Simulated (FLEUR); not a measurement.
Entries from a set of simulations; values are calculated unless marked as measured.

## Collinear magnetic orders of free FeCo(001) film, 3 layers with FLEUR

The cell holds 3 atoms: 2 Fe and 1 Co. Its edges and angles: a = 2.857 Å, b = 2.857 Å, c = 16.857 Å, α = 90.0°, β = 90.0°, γ = 90.0°. layers at typed spacings, unrelaxed. Vacuum lies along c.

- method: LDA (VWN); all-electron FLAPW film, Dirac cores, scalar-relativistic bands (and 1 further level or step)
- program: FLEUR MaX-R8.1
- settings of one run: kmax 3.69 1/bohr, gmax 11.1 1/bohr, muffin tin radii Fe: 2.22, Co: 2.22 bohr, lmax Fe: [8, 6], Co: [8, 6], hist occupations, smearing width 0.05 eV, mixer Anderson, mixing 0.03, max iterations 120, stop 2.00e-5 me/bohr³, film mode on, collinear spin, 10×10×1 k-mesh, mesh matched on, starting moments 2.8 2 2.8 μB
- cost: 4 runs, 3.7 min in all on 4 MPI ranks of Arm Neoverse V1, shared host (the runs of this entry)
- notes: The run is spin-polarised, with a total moment of 7.75 μB a cell. Only 3 starts were tried; other patterns of signs, canted and longer-period orders were not.
- lowest state found: ferromagnetic (initial ferro +++)
- largest site spin moment: 2.94 μB
- next finished state: ferrimagnetic, 160 meV a seeded atom higher
- energy gained by spin polarisation: 677 meV a seeded atom
- hyperfine field at Fe1, along its moment: -7.65 T
- orbital moment on the atom of largest spin, along its spin (spin–orbit run): 0.115 μB

The lowest state found is ferromagnetic, reached from the start ferro +++, with moments up to 2.94 μB. The next finished state costs 160 meV a seeded atom.

[Hosts, paths, dates, database ids (printed as entryN), source tags and the programs' standing remarks are cut or masked in the printed files.]

[Where a cell is said to come from a database of computed structures, the database is the Materials Project.]
